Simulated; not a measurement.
# Simulated STM of Fe monolayer on Pt(111), started ferromagnetic, part 3 of 3

Wanted: filled- and empty-state images of Fe monolayer on Pt(111), started ferromagnetic.

Plane-wave DFT, PBE, built-in PAW (the session's first sound run).

So far, absolute magnetization (μB): step 3 (band densities for the images) 7.10.

### 7. The same run with other settings: kpoints.mp_grid.grid = [15, 30, 1] and accuracy = "medium"

Another changed input: it repeats the earlier run that gave the images with kpoints.mp_grid.grid from [12, 24, 1] to [15, 30, 1] and accuracy to medium; its output block differs too.

input.yaml

```yaml
crystal:
  lattice:
    - [5.5437171645, 0.0, 0.0]
    - [1.3859292911, 2.4004999479, 0.0]
    - [0.0, 0.0, 26.012913167]
  atoms:
    - { symbol: Pt, position: [0.33333333, 0.66666667, 0.3267607878] }
    - { symbol: Pt, position: [0.83333333, 0.66666667, 0.3267607878] }
    - { symbol: Pt, position: [0.0, 0.0, 0.4137642326] }
    - { symbol: Pt, position: [0.5, 0.0, 0.4137642326] }
    - { symbol: Pt, position: [0.1663062304, 0.3328305351, 0.5035615524] }
    - { symbol: Pt, position: [0.6663062304, 0.3328305351, 0.5035615524] }
    - { symbol: Pt, position: [0.3321606298, 0.6683710021, 0.5957649384] }
    - { symbol: Pt, position: [0.8321606298, 0.6683710021, 0.5957649384] }
    - { symbol: Fe, position: [-0.0011621875, 0.0015771642, 0.6753638743], spin: 3.0 }
    - { symbol: Fe, position: [0.4988378125, 0.0015771642, 0.6753638743], spin: 3.0 }
magnetization:
  spin_polarized: true
kpoints:
  mp_grid: { grid: [15, 30, 1] }
hamiltonian:
  xc: pbe
scf:
  occupations: { method: fermi_dirac, width: 0.05 }
  convergence: { dr2_threshold: 1.0e-09 }
  n_extra_bands: 22
efield:
  axis: 3
  dipole_correction: true
  ramp_position: 0.97
  ramp_width: 0.06
output:
  band_densities: [{ e_range: [-0.7, 0] }, { e_range: [0, 0.7] }]
  write_potential: true
  write_density: true
  volumetric_format: npy
accuracy: medium
```

Run with:

```sh
$ dft run input.yaml --threads 4 --pin off --max-ram 12288MiB --backend cpu --events-out ev --progress --plain --runs-dir out
```

Wall time 17 min (4 threads of Arm Neoverse V1, shared host); peak memory 9.1 GiB.

Numbers from this step:

```
energy at zero smearing        : -109142.1659 eV
total moment                   : 6.559 μB
work function, upper face      : 4.517 eV
work function, lower face      : 5.722 eV
dipole along the normal        : 0.08865 e·Å
decay constant at -0.7 V       : 1.200 Å⁻¹
decay constant at +0.7 V       : 1.047 Å⁻¹
step between the vacuum levels : -1.205 eV
```

Tip height over the top atom over a1 and a2. Constant current at the density 3.063e-04 e/Å^3, sample bias -0.7 V.

Ten even steps from '_' (2.938 Å) to '@' (3.028 Å):
```
____::++##%%%%**==..____::++##%%%%**==..
____::++##@@@@##++::____::++##@@@@##++::
::..::++##@@@@%%**==::..::++##@@@@%%**==
--::--++##@@@@@@##++--::--++##@@@@@@##++
==--==++##@@@@@@%%**==--==++##@@@@@@%%**
**++++**##@@@@@@@@##**++++**##@@@@@@@@##
##******##@@@@@@@@%%##******##@@@@@@@@%%
%%######%%@@@@@@@@@@%%######%%@@@@@@@@@@
%%%%####%%%%@@@@@@@@%%%%####%%%%@@@@@@@@
%%%%%%%%%%%%@@@@@@@@%%%%%%%%%%%%@@@@@@@@
%%%%%%@@%%%%%%%%%%%%%%%%%%@@%%%%%%%%%%%%
%%%%@@@@@@%%%%######%%%%@@@@@@%%%%######
##%%%%@@@@%%##******##%%%%@@@@%%##******
**##%%@@@@%%##**++++**##%%@@@@%%##**++++
==**##@@@@%%##++======**##@@@@%%##++====
--++##%%@@%%**++--::--++##%%@@%%**++--::
::--**##%%%%##++::..::--**##%%%%##++::..
__::++##%%%%##++::____::++##%%%%##++::__
__..==**%%%%##++::____..==**%%%%##++::__
____--**%%%%%%**--______--**%%%%%%**--__
```
Columns: a1 from 0 to 0.95; rows upwards: a2 from 0 to 0.95.

Tip height over the top atom over a1 and a2. Constant current at the density 3.140e-04 e/Å^3, sample bias -0.7 V, tip polarisation 0.4 along the up spin.

Values in Å, 12 rows by 16 columns, each cell a mean:
```
2.979 2.982 2.992 3.002 3.008 3.005 2.996 2.985 2.979 2.982 2.992 3.002 3.008 3.005 2.996 2.985
2.984 2.984 2.991 3.001 3.009 3.008 3.002 2.992 2.984 2.984 2.991 3.001 3.009 3.008 3.002 2.992
2.990 2.988 2.993 3.002 3.010 3.011 3.006 2.999 2.990 2.988 2.993 3.002 3.010 3.011 3.006 2.999
2.998 2.995 2.997 3.002 3.009 3.012 3.010 3.005 2.998 2.995 2.997 3.002 3.009 3.012 3.010 3.005
3.004 3.001 3.001 3.004 3.009 3.011 3.011 3.008 3.004 3.001 3.001 3.004 3.009 3.011 3.011 3.008
3.007 3.005 3.005 3.006 3.008 3.009 3.009 3.008 3.007 3.005 3.005 3.006 3.008 3.009 3.009 3.008
3.006 3.007 3.007 3.007 3.006 3.005 3.005 3.005 3.006 3.007 3.007 3.007 3.006 3.005 3.005 3.005
3.002 3.005 3.008 3.008 3.005 3.002 2.999 2.999 3.002 3.005 3.008 3.008 3.005 3.002 2.999 2.999
2.996 3.001 3.006 3.008 3.005 2.999 2.994 2.992 2.996 3.001 3.006 3.008 3.005 2.999 2.994 2.992
2.988 2.995 3.003 3.007 3.005 2.998 2.990 2.985 2.988 2.995 3.003 3.007 3.005 2.998 2.990 2.985
2.981 2.989 2.999 3.005 3.005 2.998 2.989 2.981 2.981 2.989 2.999 3.005 3.005 2.998 2.989 2.981
2.978 2.984 2.995 3.004 3.006 3.001 2.991 2.981 2.978 2.984 2.995 3.004 3.006 3.001 2.991 2.981
```
Columns: a1 from 0 to 0.95; rows upwards: a2 from 0 to 0.95.

Tip height over the top atom over a1 and a2. Constant current at the density 7.600e-04 e/Å^3, sample bias +0.7 V.

Values in Å, 12 rows by 16 columns, each cell a mean:
```
3.010 3.009 3.005 3.000 2.997 2.998 3.003 3.008 3.010 3.009 3.005 3.000 2.997 2.998 3.003 3.008
3.008 3.008 3.005 3.001 2.997 2.997 3.000 3.005 3.008 3.008 3.005 3.001 2.997 2.997 3.000 3.005
3.005 3.006 3.004 3.001 2.997 2.996 2.998 3.002 3.005 3.006 3.004 3.001 2.997 2.996 2.998 3.002
3.001 3.002 3.002 2.999 2.997 2.995 2.996 2.998 3.001 3.002 3.002 2.999 2.997 2.995 2.996 2.998
2.997 2.998 2.998 2.997 2.997 2.996 2.996 2.997 2.997 2.998 2.998 2.997 2.997 2.996 2.996 2.997
2.996 2.995 2.995 2.995 2.996 2.997 2.997 2.997 2.996 2.995 2.995 2.995 2.996 2.997 2.997 2.997
2.996 2.994 2.993 2.993 2.995 2.998 2.999 2.999 2.996 2.994 2.993 2.993 2.995 2.998 2.999 2.999
2.999 2.995 2.993 2.992 2.996 2.999 3.002 3.002 2.999 2.995 2.993 2.992 2.996 2.999 3.002 3.002
3.003 2.998 2.994 2.992 2.996 3.000 3.004 3.005 3.003 2.998 2.994 2.992 2.996 3.000 3.004 3.005
3.007 3.002 2.997 2.994 2.996 3.001 3.005 3.008 3.007 3.002 2.997 2.994 2.996 3.001 3.005 3.008
3.009 3.005 3.000 2.996 2.996 3.000 3.006 3.009 3.009 3.005 3.000 2.996 2.996 3.000 3.006 3.009
3.011 3.008 3.003 2.998 2.996 3.000 3.005 3.009 3.011 3.008 3.003 2.998 2.996 3.000 3.005 3.009
```
Columns: a1 from 0 to 0.95; rows upwards: a2 from 0 to 0.95.

Tip height over the top atom over a1 and a2. Constant current at the density 6.331e-04 e/Å^3, sample bias +0.7 V, tip polarisation 0.4 along the up spin.

Ten even steps from '_' (2.990 Å) to '@' (3.015 Å):
```
@@@@##++--..::==**%%@@@@##++--..::==**%%
@@@@##++--....--++##@@@@##++--....--++##
%%%%##++--....::==##%%%%##++--....::==##
######++--......--++######++--......--++
******++--......::==******++--......::==
==++++==--........--==++++==--........--
--====----........::--====----........::
::------::..........::------::..........
........................................
........................................
....______..::::::::....______..::::::::
::..______..::------::..______..::------
--..______..::==++==--..______..::==++==
==--..____..--==++++==--..____..--==++++
**==..____..--++**##**==..____..--++**##
##++--..__..--++##%%##++--..__..--++##%%
%%**==..__..--++##@@%%**==..__..--++##@@
@@##++--....--++##@@@@##++--....--++##@@
@@%%**--....::++##@@@@%%**--....::++##@@
@@@@##==::..::==##@@@@@@##==::..::==##@@
```
Columns: a1 from 0 to 0.95; rows upwards: a2 from 0 to 0.95.

```tsv
quantity	this run	earlier run	difference
work function, upper face (eV)	4.517	4.523	-0.0057
work function, lower face (eV)	5.722	5.722	7.4e-4
dipole along the normal (e·Å)	0.08865	0.08818	4.7e-4
total moment (μB)	6.559	6.506	0.054
decay constant at -0.7 V (Å⁻¹)	1.200	1.195	0.0049
corrugation at -0.7 V, setpoint from 3 Å (Å)	0.09074	0.08792	0.0028
corrugation at -0.7 V, setpoint from 3 Å, polarised tip (Å)	0.03544	0.03367	0.0018
decay constant at +0.7 V (Å⁻¹)	1.047	1.053	-0.0056
corrugation at +0.7 V, setpoint from 3 Å (Å)	0.01917	0.01783	0.0013
```

What moves beyond 0.01 in its unit (for the dipole 0.5 % and 5e-5 e·Å, for corrugations under 0.1 Å a tenth of their size): total moment (+0.0537 μB) and dipole along the normal (+0.000472 e·Å).

### 8. Outcome

```
work function                                                       : 4.52 eV
filled states, sample bias -0.2 V, setpoint the mean density at 3 Å : corrugation 0.15 Å, highest over Pt
filled states, sample bias -0.2 V, setpoint the mean density at 5 Å : corrugation 0.022 Å, highest over Pt
filled states, sample bias -0.7 V, setpoint the mean density at 3 Å : corrugation 0.088 Å, highest over Pt
filled states, sample bias -0.7 V, setpoint the mean density at 5 Å : corrugation 0.013 Å, highest over Pt
filled states, sample bias -1.5 V, setpoint the mean density at 3 Å : corrugation 0.049 Å, highest 1.6 Å off the nearest upper atom (Fe)
filled states, sample bias -1.5 V, setpoint the mean density at 5 Å : corrugation 0.0086 Å, too flat to name a site
empty states, sample bias +0.2 V, setpoint the mean density at 3 Å  : corrugation 0.026 Å, highest over Pt
empty states, sample bias +0.2 V, setpoint the mean density at 5 Å  : corrugation 0.0042 Å, too flat to name a site
empty states, sample bias +0.7 V, setpoint the mean density at 3 Å  : corrugation 0.018 Å, highest over Fe
empty states, sample bias +0.7 V, setpoint the mean density at 5 Å  : corrugation 0.0016 Å, too flat to name a site
empty states, sample bias +1.5 V, setpoint the mean density at 3 Å  : corrugation 0.051 Å, highest over Fe
empty states, sample bias +1.5 V, setpoint the mean density at 5 Å  : corrugation 0.0022 Å, too flat to name a site
```

The bright spots lie over Pt or, by bias and height, over a site between the upper atoms in the filled states and over Pt or, by bias and height, over Fe in the empty states, with corrugations from 0.0016 to 0.15 Å. Between 3 and 5 Å the density falls as exp(−2κz) with κ from 1.04 to 1.22 Å⁻¹, so the current drops by a factor of 8.0 to 11 per ångström. A spin-polarised tip changes the corrugation; over all biases run the largest change is from 0.15 to 0.079 Å. The Tersoff-Hamann model takes an s-wave tip and leaves out forces between tip and sample. The in-plane cell was held at the value typed in, not relaxed. The magnetic order is the one reached from the typed start; other orders were not compared. Spin-orbit coupling is left out, which matters for the bands of elements this heavy.

[Logs are printed without paths, hosts, clocks, repeated set-up lines and the standing remarks that a program may print on its own settings, such as how far it seeks lower states.]

[Hosts, paths, dates, database ids (printed as entryN), source tags and the programs' standing remarks are cut or masked in the printed files.]
